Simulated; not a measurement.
# Simulated STM of Fe monolayer on Mg(0001), started ferromagnetic, part 3 of 4

Wanted: filled- and empty-state images of Fe monolayer on Mg(0001), started ferromagnetic.

Plane-wave DFT, PBE, built-in PAW (the session's first sound run).

So far, work function, upper face (eV): step 2 (relaxation) 4.11.

**3. Band densities for the images (continued)**

Level of this step: plane-wave DFT, PBE, built-in PAW; Tersoff-Hamann images.

Band density in the ca plane at fractional y = 0.000, with atoms of Mg and Fe within 0.2 Å of it.

Values in Å⁻³, 9 rows by 16 columns, each cell a mean:
```
0.0 0.0 0.0 0.0 0.0 0.0 0.0 0.0 0.2 0.5 0.0 0.0 0.0 0.0 0.0 0.0
0.0 0.0 0.0 0.0 0.0 0.0 0.0 0.0 0.0 0.0 0.0 0.0 0.0 0.0 0.0 0.0
0.0 0.0 0.0 0.0 0.0 0.0 0.0 0.0 0.0 0.0 0.0 0.0 0.0 0.0 0.0 0.0
0.0 0.0 0.0 0.0 0.0 0.0 0.0 0.0 0.1 0.3 0.0 0.0 0.0 0.0 0.0 0.0
0.0 0.0 0.0 0.0 0.0 0.0 0.0 0.0 0.4 1.1 0.0 0.0 0.0 0.0 0.0 0.0
0.0 0.0 0.0 0.0 0.0 0.0 0.0 0.0 0.1 0.1 0.0 0.0 0.0 0.0 0.0 0.0
0.0 0.0 0.0 0.0 0.0 0.0 0.0 0.0 0.0 0.0 0.0 0.0 0.0 0.0 0.0 0.0
0.0 0.0 0.0 0.0 0.0 0.0 0.0 0.0 0.0 0.1 0.0 0.0 0.0 0.0 0.0 0.0
0.0 0.0 0.0 0.0 0.0 0.0 0.0 0.0 0.4 0.9 0.0 0.0 0.0 0.0 0.0 0.0
```
Columns run along c (16.0 Å, from fractional 0.34 to 0.93 of the cell), rows up along a (6.4 Å). Atoms in or near the plane, at fractional coordinates: Mg at (0.50, 0.00), Mg at (0.50, 0.50), Fe at (0.67, 0.00), Fe at (0.67, 0.50).

By hand: a state at energy E under a flat barrier decays with κ = 0.512 √(barrier in eV) Å⁻¹. For the window at +0.2 V the mean barrier is 4.06 − (+0.10) = 3.96 eV, so κ = 1.02 Å⁻¹ for states at the zone centre; the fit gives 1.00 Å⁻¹. The two agree.

Over the biases and setpoints the corrugation runs from 0.0047 to 0.14 Å.

**4. Varying the input**

A run with a changed input: it repeats the earlier run that gave the images with kpoints.mp_grid.grid from [12, 24, 1] to [3, 6, 1]; its output block differs too.

The input, input.yaml:

```yaml
crystal:
  lattice:
    - [6.42, 0.0, 0.0]
    - [1.605, 2.7799415461, 0.0]
    - [0.0, 0.0, 27.3262558298]
  atoms:
    - { symbol: Mg, position: [0.0, 0.0, 0.3110561525] }
    - { symbol: Mg, position: [0.5, 0.0, 0.3110561525] }
    - { symbol: Mg, position: [0.33333333, 0.66666667, 0.4064413387] }
    - { symbol: Mg, position: [0.83333333, 0.66666667, 0.4064413387] }
    - { symbol: Mg, position: [-1.28e-08, 1.28e-08, 0.5035650019] }
    - { symbol: Mg, position: [0.4999999872, 1.28e-08, 0.5035650019] }
    - { symbol: Mg, position: [0.3333333428, 0.6666666572, 0.5998079226] }
    - { symbol: Mg, position: [0.8333333428, 0.6666666572, 0.5998079226] }
    - { symbol: Fe, position: [1.0e-09, -1.0e-09, 0.6749913809], spin: 3.0 }
    - { symbol: Fe, position: [0.500000001, -1.0e-09, 0.6749913809], spin: 3.0 }
magnetization:
  spin_polarized: true
kpoints:
  mp_grid: { grid: [3, 6, 1] }
hamiltonian:
  xc: pbe
scf:
  occupations: { method: fermi_dirac, width: 0.05 }
  convergence: { dr2_threshold: 1.0e-09 }
  n_extra_bands: 22
efield:
  axis: 3
  dipole_correction: true
  ramp_position: 0.97
  ramp_width: 0.06
output:
  band_densities: [{ e_range: [-0.7, 0] }, { e_range: [0, 0.7] }]
  write_potential: true
  write_density: true
  volumetric_format: npy
```

Run with:

```console
$ dft run input.yaml --threads 4 --pin off --max-ram 6144MiB --backend cpu --events-out ev --progress --plain --runs-dir out
```

Numbers of over 12 decimals in the logs are rounded to 6 here.

What it wrote:

```text
[...]
Crystal: 10 atoms, lattice volume = 487.698 Å³
Basis set: ecut = 420 eV, 9587 PW (Γ)
Bands: 78, of which v1, the nominal top of the filled ones, is band 56 counted from 1 (55 counted from 0)
Symmetry: 4 space group operations
k-points: 8 of 18 (time reversal used)
[...]
Starting moments: Σ|m| = 6 μB on 2 of 10 sites
[...]
SCF iter   1: F=—  HF=-24345.585880 eV  |F-HF|=—  |Δ(HF+E_count)|=         —  Δρ=1.29e-2 (↑1.29e-2 ↓1.16e-2)  dr2=3.69e1  dr2_m=6.19e-2  M=5.338 μB ∫|m|=6.045 μB  β_m=1.00  ethr=3.10e-3  p=0.000 e·Å  D=3.35e-7 V/Å  ΔV_dip=-0.00 eV  dr2_dipole=1.96e1  V_vac-E_F(+/−)=5.04/5.04 eV  ⟨swp⟩=10.5  Hψ=6254  notcnv=0  defer=60
[...]
SCF iter  20: F=-24346.298544 eV  HF=-24346.298544 eV  |F-HF|=1.82e-10  |Δ(HF+E_count)|=  3.64e-11  Δρ=8.76e-8 (↑2.19e-8 ↓8.76e-8)  dr2=1.51e-10  dr2_m=6.28e-12  M=5.614 μB ∫|m|=6.789 μB  ethr=1.00e-12  p=-0.038 e·Å  D=-1.40e-2 V/Å  ΔV_dip=0.38 eV  dr2_dipole=3.69e-11  V_vac-E_F(+/−)=4.06/3.68 eV  ⟨swp⟩=15.8  Hψ=4965  notcnv=0
SCF 1 converged in 20 iterations: F = -24346.298544 eV  dr2 = 1.51e-10
[...]
SCF converged after 20 iterations
Magnetization: 5.6140 μB (58.8070 up, 53.1930 down)
Absolute magnetization: 6.7894 μB (∫|ρ↑−ρ↓|, with the PAW one-centre terms)
[...]
Per-site moments (μB) at R_I (Å): [(-0.015070, 1.319268), (-0.015070, 1.319268), (-0.010810, 1.319268), (-0.010810, 1.319268), (-0.022022, 1.324125), (-0.022022, 1.324125), (-0.058822, 1.141336), (-0.058822, 1.141336), (3.019374, 1.141336), (3.019374, 1.141336)]
Free energy (F): -24346.298544 eV
[...]
Internal energy: -24346.186024 eV  (E = F + TS)
E sigma→0 (E₀):  -24346.242284 eV
Entropy (-TS):   -0.112520 eV (-11.252 meV/atom)
Fermi energy:    0.848459 eV
Dipole field:    D = -0.013957 V/Å  (p = -0.037616 e·Å, saw-weighted, corrected)
Work function:   Φ+ = 4.0628 eV   Φ− = 3.6814 eV
[...]
--- Band table (eV; the first three rows and the last of 16) ---
  k-point 0 ↑: bands = [... 52 lower, -1.5400, -1.0365, -0.9610, -0.9278, -0.8674, -0.2936, -0.1244, 0.3661, ... 18 higher]
  k-point 1 ↑: bands = [... 52 lower, -1.6093, -1.5130, -1.4620, -1.0054, -0.5156, -0.1526, 0.7820, 0.9634, ... 18 higher]
  k-point 2 ↑: bands = [... 52 lower, -1.3552, -1.2111, -1.0054, -0.6825, -0.1526, 0.7820, 0.9070, 1.1899, ... 18 higher]
  k-point 7 ↓: bands = [... 52 lower, 0.7763, 0.7763, 0.9893, 0.9893, 1.4354, 1.4354, 1.6819, 1.6819, ... 18 higher]
--- Band densities, each state counted as filled ---
  window                                       electrons  max residual (eV)  cut levels
  e_range: [-0.7, 0]                 1.555556 + 3.611111             4.4e-6           0
  e_range: [0, 0.7]                  1.833333 + 5.166667             1.5e-4           0
```

Elapsed: 22 s, on 4 threads of Intel Xeon Platinum 8375C at 2.90GHz (Ice Lake), shared host; peak memory 1.5 GiB; 82 s of CPU time.

| quantity | this run | earlier run | difference |
| --- | --- | --- | --- |
| work function, upper face (eV) | 4.063 | 4.062 | 1.0e-3 |
| work function, lower face (eV) | 3.681 | 3.736 | -0.055 |
| dipole along the normal (e·Å) | -0.03762 | -0.03210 | -0.0055 |
| total moment (μB) | 5.614 | 6.036 | -0.42 |
| decay constant at -0.7 V (Å⁻¹) | 1.086 | 1.078 | 0.0078 |
| corrugation at -0.7 V, setpoint from 2.5 Å (Å) | 0.1873 | 0.1412 | 0.046 |
| corrugation at -0.7 V, setpoint from 2.5 Å, polarised tip (Å) | 0.1573 | 0.1314 | 0.026 |
| decay constant at +0.7 V (Å⁻¹) | 1.029 | 1.020 | 0.0087 |
| corrugation at +0.7 V, setpoint from 2.5 Å (Å) | 0.07436 | 0.06866 | 0.0057 |

What moves beyond 0.01 in its unit (for the dipole 0.5 % and 5e-5 e·Å, for corrugations under 0.1 Å a tenth of their size): dipole along the normal (-0.00552 e·Å), total moment (-0.422 μB), work function, lower face (-0.055 eV), corrugation at -0.7 V, setpoint from 2.5 Å (+0.046 Å) and corrugation at -0.7 V, setpoint from 2.5 Å, polarised tip (+0.0259 Å).

The change shows in the results, which are not taken further.

**5. Varying the input**

Another changed input: it repeats the earlier run that gave the images with scf.initial_density.chi_scale to 0.1 and kpoints.mp_grid.shift to [0.5, 0.5, 0.0]; its output block differs too.

input.yaml, as its differences from that of step 4:

```diff
@@ -19,3 +19,3 @@
 kpoints:
-  mp_grid: { grid: [3, 6, 1] }
+  mp_grid: { grid: [12, 24, 1], shift: [0.5, 0.5, 0.0] }
 hamiltonian:
@@ -26,2 +26,3 @@
   n_extra_bands: 22
+  initial_density: { chi_scale: 0.1 }
 efield:
```

What it wrote:

```text
Warning: crystal.symmetry: narrowed to the stabiliser of the k-point mesh — unitary ops 4 → 2; excluded 2 operations that carry a point of the 12×24×1 mesh (shift [0.5, 0.5, 0]) off the mesh (the run samples exactly the mesh kpoints.mp_grid names, as under crystal.symmetry.detect: false, and its converged state has the mesh's symmetry, not the crystal's; ε∞, the Born charges and the force constants of a linear response (`dielectric:` by the response, `phonons.method: dfpt`) are averaged over those of the crystal's operations that the state keeps within a tolerance, where `mesh_tensors`, `unaveraged_element` or `gamma_mean_max_change_ev_ang2` stands beside them; [rest of the remark cut]
[...]
Crystal: 10 atoms, lattice volume = 487.698 Å³
Basis set: ecut = 420 eV, 9587 PW (Γ)
Bands: 78, of which v1, the nominal top of the filled ones, is band 56 counted from 1 (55 counted from 0)
Symmetry: 2 space group operations
k-points: 144 of 288 (time reversal used)
[...]
Starting moments: Σ|m| = 6 μB on 2 of 10 sites
[...]
SCF iter   1: F=—  HF=-24404.526252 eV  |F-HF|=—  |Δ(HF+E_count)|=         —  Δρ=2.32e-1 (↑2.32e-1 ↓9.27e-2)  dr2=9.27e3  dr2_m=2.36e1  M=0.062 μB ∫|m|=0.110 μB  β_m=0.30  ethr=3.10e-3  p=-2.353 e·Å  D=-8.73e-1 V/Å  ΔV_dip=23.86 eV  dr2_dipole=7.31e3  V_vac-E_F(+/−)=20.44/-3.41 eV  ⟨swp⟩=19.0  Hψ=188370  notcnv=0  defer=1282
[...]
SCF iter  25: F=-24346.559792 eV  HF=-24346.559792 eV  |F-HF|=4.00e-11  |Δ(HF+E_count)|=  2.11e-10  Δρ=7.53e-8 (↑2.14e-8 ↓7.53e-8)  dr2=5.20e-11  dr2_m=6.61e-12  M=5.987 μB ∫|m|=6.720 μB  ethr=1.00e-12  p=-0.033 e·Å  D=-1.21e-2 V/Å  ΔV_dip=0.33 eV  dr2_dipole=1.32e-11  V_vac-E_F(+/−)=4.07/3.73 eV  ⟨swp⟩=1.0  Hψ=53424  notcnv=0
SCF 1 converged in 25 iterations: F = -24346.559792 eV  dr2 = 5.20e-11
[...]
WARN: The input density's exchange-correlation potential varies sharply where the density is thin. Do not read a vacuum level from v_tot or v_xc, or from such a field of the output density. On a cell that repeats whose density bears no net charge and no dipole along the vacuum's axis use v_es (v_loc + v_h of the components); under efield.dipole_correction with no amplitude use v_es + v_field, which holds any external [...]
SCF converged after 25 iterations
an eigenvalue changed by more than its tolerance at an iteration that met the thresholds in force, so the SCF went on 1 time: the last check found none over its tolerance
Magnetization: 5.9874 μB (58.9937 up, 53.0063 down)
Absolute magnetization: 6.7209 μB (∫|ρ↑−ρ↓|, with the PAW one-centre terms)
[...]
Per-site moments (μB) at R_I (Å): [(-0.000412364, 1.319268), (-0.000412364, 1.319268), (-0.00100892, 1.319268), (-0.00100892, 1.319268), (0.000332518, 1.324125), (0.000332518, 1.324125), (-0.044171, 1.141336), (-0.044171, 1.141336), (3.039080, 1.141336), (3.039080, 1.141336)]
Free energy (F): -24346.559792 eV
[...]
Internal energy: -24346.477685 eV  (E = F + TS)
E sigma→0 (E₀):  -24346.518739 eV
Entropy (-TS):   -0.082107 eV (-8.211 meV/atom)
Fermi energy:    0.831023 eV
Dipole field:    D = -0.012129 V/Å  (p = -0.032690 e·Å, saw-weighted, corrected)
Work function:   Φ+ = 4.0657 eV   Φ− = 3.7342 eV
[...]
--- Band table (eV; the first three rows and the last of 288) ---
  k-point 0 ↑: bands = [... 52 lower, -1.5787, -1.1118, -1.0773, -0.9864, -0.7569, -0.3922, -0.0408, 0.3304, ... 18 higher]
  k-point 1 ↑: bands = [... 52 lower, -1.5803, -1.1483, -1.0553, -0.9446, -0.7074, -0.3410, 0.0021, 0.3901, ... 18 higher]
  k-point 2 ↑: bands = [... 52 lower, -1.5834, -1.3162, -1.2374, -0.8474, -0.5789, -0.2064, 0.2278, 0.5258, ... 18 higher]
  k-point 143 ↓: bands = [... 52 lower, 0.7004, 0.7656, 0.8882, 0.9006, 1.3432, 1.3864, 1.6344, 1.6359, ... 18 higher]
--- Band densities, each state counted as filled ---
  window                                       electrons  max residual (eV)  cut levels
  e_range: [-0.7, 0]                 1.590278 + 4.118056             1.5e-6           0
  e_range: [0, 0.7]                  1.597222 + 4.868056             3.0e-4           0
```

The job ended after 22 min (4 threads; peak memory 5 GiB).

This step gave:

| Property | Result |
| --- | --- |
| energy at zero smearing | -24346.5187 eV |
| total moment | 5.987 μB |
| work function, upper face | 4.066 eV |
| work function, lower face | 3.734 eV |
| dipole along the normal | -0.03269 e·Å |
| decay constant at -0.7 V | 1.085 Å⁻¹ |
| decay constant at +0.7 V | 1.019 Å⁻¹ |
| step between the vacuum levels | 0.3314 eV |

Tip height over the top atom over a1 and a2. Constant current at the density 1.314e-03 e/Å^3, sample bias -0.7 V.

Values in Å, 12 rows by 16 columns, each cell a mean:
```
2.57 2.56 2.52 2.48 2.47 2.48 2.52 2.56 2.57 2.55 2.51 2.48 2.47 2.49 2.53 2.56
2.55 2.55 2.52 2.48 2.46 2.46 2.49 2.54 2.56 2.55 2.52 2.48 2.46 2.47 2.50 2.54
2.53 2.54 2.52 2.48 2.45 2.45 2.47 2.51 2.53 2.54 2.51 2.48 2.45 2.45 2.48 2.51
2.51 2.52 2.51 2.48 2.45 2.44 2.45 2.48 2.51 2.52 2.50 2.48 2.45 2.44 2.46 2.49
2.49 2.50 2.50 2.48 2.46 2.44 2.45 2.47 2.49 2.50 2.50 2.48 2.45 2.44 2.45 2.47
2.48 2.49 2.49 2.48 2.47 2.45 2.45 2.46 2.48 2.49 2.49 2.48 2.46 2.45 2.46 2.47
2.48 2.48 2.48 2.48 2.48 2.47 2.47 2.47 2.48 2.48 2.48 2.48 2.47 2.47 2.47 2.47
2.49 2.49 2.48 2.48 2.49 2.49 2.50 2.50 2.49 2.49 2.48 2.48 2.49 2.49 2.50 2.49
2.51 2.50 2.49 2.48 2.49 2.51 2.52 2.52 2.51 2.50 2.49 2.48 2.49 2.51 2.52 2.52
2.54 2.52 2.49 2.48 2.49 2.51 2.54 2.55 2.54 2.51 2.49 2.48 2.49 2.52 2.54 2.55
2.56 2.54 2.50 2.48 2.49 2.51 2.54 2.56 2.56 2.53 2.50 2.48 2.49 2.52 2.55 2.56
2.57 2.55 2.51 2.48 2.48 2.50 2.53 2.57 2.57 2.54 2.51 2.48 2.48 2.51 2.54 2.57
```
Columns: a1 from 0 to 0.978; rows upwards: a2 from 0 to 0.958.

(Part 3 of 4 ends here.)

[Logs are printed without paths, hosts, clocks, repeated set-up lines and the standing remarks that a program may print on its own settings, such as how far it seeks lower states.]

[Hosts, paths, dates, database ids (printed as entryN), source tags and the programs' standing remarks are cut or masked in the printed files.]
